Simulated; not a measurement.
# 1T-CaCl2 bilayer (AA) in a perpendicular field, part 3 of 3

Wanted: the out-of-plane response of the 1T-CaCl2 bilayer (AA). A positive field points along +c.

Plane-wave DFT, LDA, built-in PAW (the session's first sound run).

So far. Step 7 (Atoms held, field -0.3 V/Å): The dipole is -0.165 e·Å, and the gap 4.874 eV. Step 8 (Response, atoms held): The induced dipole is that of a conductor 7.24 Å thick.

### Step 9. The same run with other settings

This step: plane-wave DFT, LDA, built-in PAW, but for the change named below.

A run with a changed input: it repeats the earlier run at 0.1 V/Å with basis.xc_grid to 1, hamiltonian.pseudopotentials to kind: paw_fr and magnetization to noncollinear: true, spin_orbit: true.

input.yaml

```yaml
crystal:
  lattice:
    - [3.9824003476, 0.0, 0.0]
    - [-1.9912001738, 3.4488598691, 0.0]
    - [0.0, 0.0, 26.3565863001]
  atoms:
    - { symbol: Cl, position: [0.6666666667, 0.3333333333, 0.3414706251] }
    - { symbol: Ca, position: [0.0, 0.0, 0.3940509104] }
    - { symbol: Cl, position: [0.3333333333, 0.6666666667, 0.4467011001] }
    - { symbol: Cl, position: [0.6666666667, 0.3333333333, 0.5532988999] }
    - { symbol: Ca, position: [0.0, 0.0, 0.6059490896] }
    - { symbol: Cl, position: [0.3333333333, 0.6666666667, 0.6585293749] }
kpoints:
  mp_grid: { grid: [12, 12, 1] }
  band_path:
    path: [[0, 0, 0], [0.5, 0, 0], [0.33333333, 0.33333333, 0], [0, 0, 0]]
    npoints: 16
hamiltonian:
  xc: lda
  pseudopotentials: { kind: paw_fr }
scf:
  occupations: { method: fermi_dirac, width: 0.02585 }
  convergence: { dr2_threshold: 1.0e-10 }
efield:
  axis: 3
  dipole_correction: true
  ramp_position: 0.97
  ramp_width: 0.06
  amplitude: 0.1
output:
  write_potential: true
  write_density: true
  volumetric_format: npy
basis:
  xc_grid: 1
magnetization:
  noncollinear: true
  spin_orbit: true
```

The run is started by

```bash
$ dft run input.yaml --threads 2 --pin off --max-ram 3072MiB --backend cpu --events-out ev --progress --plain --runs-dir out
```

Numbers of over 12 decimals in the logs are rounded to 6 here.

Output:

```text
[...]
non-collinear run that drives no moment, with spin-orbit: no starting moment large enough to seed its density (crystal.atoms[].spin), no starting occupations that ask for one, no magnetisation constraint and no magnetic field, so the semilocal B_xc is pinned to zero
Crystal: 6 atoms, lattice volume = 362.001 Å³
Basis set: ecut = 420 eV, 7157 PW (Γ)
Bands: 60, of which v1, the nominal top of the filled ones, is band 48 counted from 1 (47 counted from 0)
Symmetry: 6 space group operations + 6 with time reversal
k-points: 19 of 144 (time reversal used)
Projection manifold: j_resolved (fully-relativistic pseudo-atomic orbitals)
[...]
SCF iter   1: F=—  HF=-7736.592616 eV  |F-HF|=—  |Δ(HF+E_count)|=         —  Δρ=1.72e-2  dr2=2.03e0  dr2_m=0.00e0 (ungated)  ethr=3.10e-3  |M|=0.00e0 ∫|m|=0.00e0 μB  |m|>n=0.0e0 m-floor=0.0e0 τ_xc=0.0e0  β_m=0.30  p=0.077 e·Å  D=3.86e-2 V/Å  ΔV_dip=-1.02 eV  dr2_dipole=1.05e-3  V_vac-E_F(+/−)=7.67/6.30 eV  ⟨swp⟩=15.0  Hψ=7989  notcnv=0  defer=4
[...]
spin=Noncollinear: Resta preconditioning applied to the charge; magnetization (m_x, m_y, m_z) channels mix plain (no charge-response kernel on spin).
SCF iter   2: F=—  HF=-7736.116902 eV  |F-HF|=—  |Δ(HF+E_count)|=   4.76e-1  Δρ=9.47e-3  dr2=6.16e-1  dr2_m=0.00e0 (ungated)  ethr=3.10e-3  |M|=0.00e0 ∫|m|=0.00e0 μB  |m|>n=0.0e0 m-floor=0.0e0 τ_xc=0.0e0  β_m=0.47  p=0.065 e·Å  D=3.26e-2 V/Å  ΔV_dip=-0.86 eV  dr2_dipole=1.67e-4  V_vac-E_F(+/−)=7.13/5.60 eV  ⟨swp⟩=2.4  Hψ=1704  notcnv=0  defer=30
[...]
SCF iter  11: F=-7735.966263 eV  HF=-7735.966263 eV  |F-HF|=5.91e-11  |Δ(HF+E_count)|=  1.18e-11  Δρ=1.26e-7  dr2=9.51e-11  dr2_m=0.00e0 (ungated)  ethr=1.00e-12  |M|=0.00e0 ∫|m|=0.00e0 μB  |m|>n=0.0e0 m-floor=0.0e0 τ_xc=0.0e0  p=0.055 e·Å  D=2.75e-2 V/Å  ΔV_dip=-0.72 eV  dr2_dipole=1.91e-11  V_vac-E_F(+/−)=6.32/4.66 eV  ⟨swp⟩=18.2  Hψ=5670  notcnv=0
SCF 1 converged in 11 iterations: F = -7735.966263 eV  dr2 = 9.51e-11
[...]
SCF converged after 11 iterations
Magnetization: |M| = 0.0000 μB,  M = (+0.0000, +0.0000, +0.0000) μB
Absolute magnetization: 0.0000 μB (∫|m|)
  site 0: m = (+0.0000, +0.0000, +0.0000) μB, |m| = 0.0000 μB  (R = 1.11 Å)
  site 1: m = (+0.0000, +0.0000, +0.0000) μB, |m| = 0.0000 μB  (R = 1.11 Å)
  site 2: m = (+0.0000, +0.0000, +0.0000) μB, |m| = 0.0000 μB  (R = 1.11 Å)
  site 3: m = (+0.0000, +0.0000, +0.0000) μB, |m| = 0.0000 μB  (R = 1.11 Å)
  site 4: m = (+0.0000, +0.0000, +0.0000) μB, |m| = 0.0000 μB  (R = 1.11 Å)
  site 5: m = (+0.0000, +0.0000, +0.0000) μB, |m| = 0.0000 μB  (R = 1.11 Å)
Free energy (F): -7735.966263 eV
[...]
Internal energy: -7735.966263 eV  (E = F + TS)
E sigma→0 (E₀):  -7735.966263 eV
Fermi energy:    -1.138876 eV
Dipole field:    D = 0.027484 V/Å  (p = 0.054984 e·Å, saw-weighted, corrected)
Work function:   not extracted (applied field tilts the vacuum); planar V_es + V_field profile in the machine report
[...]
--- Band table (eV; the first three rows and the last of 19) ---
  k-point 0: bands = [... 44 lower, -3.9106, -3.9106, -3.7677, -3.7677, 1.9632, 1.9632, 2.3049, 2.3049, ... 8 higher]
  k-point 1: bands = [... 44 lower, -3.9832, -3.9718, -3.7457, -3.7390, 2.1119, 2.1136, 2.2537, 2.2554, ... 8 higher]
  k-point 2: bands = [... 44 lower, -4.0861, -4.0657, -3.7529, -3.7493, 1.9805, 1.9808, 2.2177, 2.2181, ... 8 higher]
  k-point 18: bands = [... 44 lower, -4.3437, -4.3211, -4.3189, -4.2987, 2.4596, 2.4597, 2.8150, 2.8312, ... 8 higher]
```

Elapsed: 5.1 min, on 2 threads of Arm Neoverse N1, shared host; peak memory 1.6 GiB.

Numbers from this step:

```yaml
gap_on_the_k_mesh: 5.164 eV
dipole_along_the_normal: 0.05498 e·Å
gap_along_the_path: 5.160 eV
smallest_direct_gap_along_the_path: 5.537 eV
gap_the_smaller_of_path_and_mesh: 5.160 eV
```

Electronic bands along the path, in eV, zero at the Fermi level of the run, which the smearing sets inside the gap:

| point | band 45 | band 46 | band 47 | band 48 | band 49 | band 50 | band 51 | band 52 |
| --- | --- | --- | --- | --- | --- | --- | --- | --- |
| Γ | -2.77 | -2.77 | -2.63 | -2.63 | 3.10 | 3.10 | 3.44 | 3.44 |
| halfway | -2.94 | -2.94 | -2.69 | -2.69 | 2.91 | 2.91 | 3.18 | 3.18 |
| M | -3.21 | -3.21 | -3.02 | -3.02 | 2.56 | 2.56 | 2.86 | 2.86 |
| halfway | -3.18 | -3.17 | -3.10 | -3.09 | 2.99 | 2.99 | 3.26 | 3.26 |
| K | -3.20 | -3.18 | -3.18 | -3.16 | 3.60 | 3.60 | 3.95 | 3.97 |
| halfway | -2.94 | -2.93 | -2.75 | -2.75 | 3.25 | 3.25 | 3.42 | 3.43 |
| Γ | -2.77 | -2.77 | -2.63 | -2.63 | 3.10 | 3.10 | 3.44 | 3.44 |

| quantity | this run | earlier run | difference |
| --- | --- | --- | --- |
| dipole along the normal (e·Å) | 0.05498 | 0.05499 | -3.7e-6 |
| gap along the path (eV) | 5.160 | 5.170 | -0.011 |
| smallest direct gap along the path (eV) | 5.537 | 5.542 | -0.0054 |
| gap on the k-mesh (eV) | 5.164 | 5.173 | -0.0088 |

What moves beyond 0.01 in its unit (for the dipole 0.5 % and 5e-5 e·Å): gap along the path (-0.0105 eV).

### Step 10. The same run with other settings

Another changed input: it repeats the earlier run at 0.1 V/Å with scf.algorithm to direct_min and magnetization to spin_polarized: true.

Changes to input.yaml since step 9:

```diff
@@ -19,3 +19,2 @@
   xc: lda
-  pseudopotentials: { kind: paw_fr }
 scf:
@@ -23,2 +22,3 @@
   convergence: { dr2_threshold: 1.0e-10 }
+  algorithm: direct_min
 efield:
@@ -33,6 +33,3 @@
   volumetric_format: npy
-basis:
-  xc_grid: 1
 magnetization:
-  noncollinear: true
-  spin_orbit: true
+  spin_polarized: true
```

Output:

```text
[...]
Crystal: 6 atoms, lattice volume = 362.001 Å³
Basis set: ecut = 420 eV, 7157 PW (Γ)
Bands: 30, of which v1, the nominal top of the filled ones, is band 24 counted from 1 (23 counted from 0)
Symmetry: 6 space group operations
k-points: 19 of 144 (time reversal used)
[...]
SCF iter   1: F=—  HF=-7736.492285 eV  |F-HF|=—  |Δ(HF+E_count)|=         —  Δρ=8.38e-3 (↑8.38e-3 ↓8.38e-3)  dr2=1.99e0  dr2_m=0.00e0  M=0.000 μB ∫|m|=0.000 μB  ethr=4.06e-3  p=0.077 e·Å  D=3.86e-2 V/Å  ΔV_dip=-1.02 eV  dr2_dipole=1.02e-3  V_vac-E_F(+/−)=7.67/6.30 eV  ⟨swp⟩=9.3  Hψ=7552  notcnv=0
[...]
spin=Collinear: Resta preconditioning applied to the charge; magnetization (m = ρ↑ − ρ↓) channel mixes plain (no charge-response kernel on spin).
SCF iter   2: F=—  HF=-7736.508887 eV  |F-HF|=—  |Δ(HF+E_count)|=   1.66e-2  Δρ=8.39e-3 (↑8.39e-3 ↓8.39e-3)  dr2=1.79e0  dr2_m=0.00e0  M=0.000 μB ∫|m|=0.000 μB  ethr=4.06e-3  p=0.056 e·Å  D=2.79e-2 V/Å  ΔV_dip=-0.73 eV  dr2_dipole=8.06e-6  V_vac-E_F(+/−)=5.10/3.45 eV  ⟨swp⟩=6.6  Hψ=3502  notcnv=0  defer=36
[...]
SCF iter   3: F=—  HF=-7735.872720 eV  |F-HF|=—  |Δ(HF+E_count)|=   6.36e-1  Δρ=8.11e-4 (↑8.11e-4 ↓8.11e-4)  dr2=2.59e-2  dr2_m=0.00e0  M=0.000 μB ∫|m|=0.000 μB  ethr=3.41e-5  p=0.053 e·Å  D=2.64e-2 V/Å  ΔV_dip=-0.70 eV  dr2_dipole=2.51e-5  V_vac-E_F(+/−)=6.49/4.79 eV  ⟨swp⟩=6.7  Hψ=6366  notcnv=0  defer=78
eigensolver tolerance schedule calibrated: the retry pair's looser diagonalisation under-reported the residual by θ = 0.37 (0.18/decade); ethr = c·dr2/N_el runs at the constant in force after the calibration composes with the one it found (an armed cap, an earlier calibration), c = 3.1e-2
SCF iter   4: F=—  HF=-7735.865104 eV  |F-HF|=—  |Δ(HF+E_count)|=   7.62e-3  Δρ=2.12e-4 (↑2.12e-4 ↓2.12e-4)  dr2=9.05e-4  dr2_m=0.00e0  M=0.000 μB ∫|m|=0.000 μB  ethr=1.66e-5  p=0.055 e·Å  D=2.74e-2 V/Å  ΔV_dip=-0.72 eV  dr2_dipole=1.89e-7  V_vac-E_F(+/−)=6.32/4.65 eV  ⟨swp⟩=5.7  Hψ=3378  notcnv=0  defer=44
[...]
SCF iter  13: F=-7735.864781 eV  HF=-7735.864781 eV  |F-HF|=2.73e-12  |Δ(HF+E_count)|=  3.64e-12  Δρ=1.11e-9 (↑1.11e-9 ↓1.11e-9)  dr2=3.33e-14  dr2_m=0.00e0  M=0.000 μB ∫|m|=0.000 μB  ethr=1.00e-12  p=0.055 e·Å  D=2.75e-2 V/Å  ΔV_dip=-0.72 eV  dr2_dipole=5.56e-17  V_vac-E_F(+/−)=6.33/4.66 eV  ⟨swp⟩=2.0  Hψ=2052  notcnv=0
SCF 1 converged in 13 iterations: F = -7735.864781 eV  dr2 = 3.33e-14
[...]
SCF converged after 13 iterations
Magnetization: 0.0000 μB (24.0000 up, 24.0000 down)
Absolute magnetization: 0.0000 μB (∫|ρ↑−ρ↓|)
[...]
Per-site moments (μB) at R_I (Å): [(0.0, 1.107395), (0.0, 1.107395), (0.0, 1.107788), (0.0, 1.107788), (0.0, 1.107395), (0.0, 1.107395)]
Free energy (F): -7735.864781 eV
[...]
Internal energy: -7735.864781 eV  (E = F + TS)
E sigma→0 (E₀):  -7735.864781 eV
Fermi energy:    -1.142761 eV
Dipole field:    D = 0.027487 V/Å  (p = 0.054988 e·Å, saw-weighted, corrected)
Work function:   not extracted (applied field tilts the vacuum); planar V_es + V_field profile in the machine report
[...]
--- Band table (eV; the first three rows and the last of 38) ---
  k-point 0 ↑: bands = [... 20 lower, -4.1738, -3.9564, -3.9564, -3.7826, 1.9631, 2.3049, 2.3049, 2.4054, ... 2 higher]
  k-point 1 ↑: bands = [... 20 lower, -4.2132, -4.0793, -3.9921, -3.7521, 2.1126, 2.2544, 2.3931, 2.4120, ... 2 higher]
  k-point 2 ↑: bands = [... 20 lower, -4.3167, -4.1030, -4.0878, -3.7574, 1.9805, 2.2178, 2.6337, 2.6761, ... 2 higher]
  k-point 18 ↓: bands = [... 20 lower, -4.5990, -4.5203, -4.3353, -4.3114, 2.4596, 2.8229, 2.8428, 2.8436, ... 2 higher]
```

Elapsed: 3.3 min, on 2 threads; peak memory 0.91 GiB.

Numbers from this step:

```yaml
gap_on_the_k_mesh: 5.173 eV
dipole_along_the_normal: 0.05499 e·Å
gap_along_the_path: 5.170 eV
gap_the_smaller_of_path_and_mesh: 5.170 eV
```

Deep bands are left out, so band numbers here count from the lowest band kept and differ from the log's. Electronic bands along the path, in eV, zero at the Fermi level of the run, which the smearing sets inside the gap; # counts the bands kept:

| point | up #10 | up #11 | up #12 | up #13 | down #10 | down #11 | down #12 | down #13 |
| --- | --- | --- | --- | --- | --- | --- | --- | --- |
| Γ | -2.81 | -2.81 | -2.64 | 3.11 | -2.81 | -2.81 | -2.64 | 3.11 |
| halfway | -3.07 | -2.94 | -2.69 | 2.92 | -3.07 | -2.94 | -2.69 | 2.92 |
| M | -3.36 | -3.21 | -3.03 | 2.57 | -3.36 | -3.21 | -3.03 | 2.57 |
| halfway | -3.37 | -3.17 | -3.10 | 2.99 | -3.37 | -3.17 | -3.10 | 2.99 |
| K | -3.38 | -3.19 | -3.17 | 3.60 | -3.38 | -3.19 | -3.17 | 3.60 |
| halfway | -3.20 | -2.93 | -2.75 | 3.25 | -3.20 | -2.93 | -2.75 | 3.25 |
| Γ | -2.81 | -2.81 | -2.64 | 3.11 | -2.81 | -2.81 | -2.64 | 3.11 |

| quantity | this run | earlier run | difference |
| --- | --- | --- | --- |
| dipole along the normal (e·Å) | 0.05499 | 0.05499 | 1.1e-6 |
| gap along the path (eV) | 5.170 | 5.170 | -4.0e-6 |
| gap on the k-mesh (eV) | 5.173 | 5.173 | -1.3e-6 |

Nothing in the table moves by 0.01 in its unit (for the dipole 0.5 % and 5e-5 e·Å). The run took 13 SCF cycles against 11.

No band crosses the Fermi level on this path.

### Step 11. Outcome

```
gap without field                          : 5.23 eV
ionisation energy, upper face              : 8.14 eV
electron affinity, upper face              : 2.91 eV
equivalent conductor thickness, atoms held : 7.24 Å
```

In words: The induced dipole equals that of a perfect conductor 7.24 Å thick, while the outer atoms lie 8.36 Å apart; an out-of-plane ε follows only once a thickness t is chosen, by 1 − 1/ε = 7.24 Å / t. The gap goes from 5.23 eV to 4.49 eV at 0.5 V/Å. In a field the lowest empty level of a wide-gap layer can be a state in the vacuum, whose place depends on the cell. With the field reversed the gap is 4.87 eV at -0.3 V/Å. Semilocal functionals give gaps that are too small, and excitons are not included. Spin-orbit coupling enters in a check alone.

[Logs are printed without paths, hosts, clocks, repeated set-up lines and the standing remarks that a program may print on its own settings, such as how far it seeks lower states.]

[Hosts, paths, dates, database ids (printed as entryN), source tags and the programs' standing remarks are cut or masked in the printed files.]

[Maps of the electrostatic potential energy from the program leave out the sawtooth potential of an applied field or a dipole correction, so their vacuum need not be flat; planar profiles and work functions include it.]
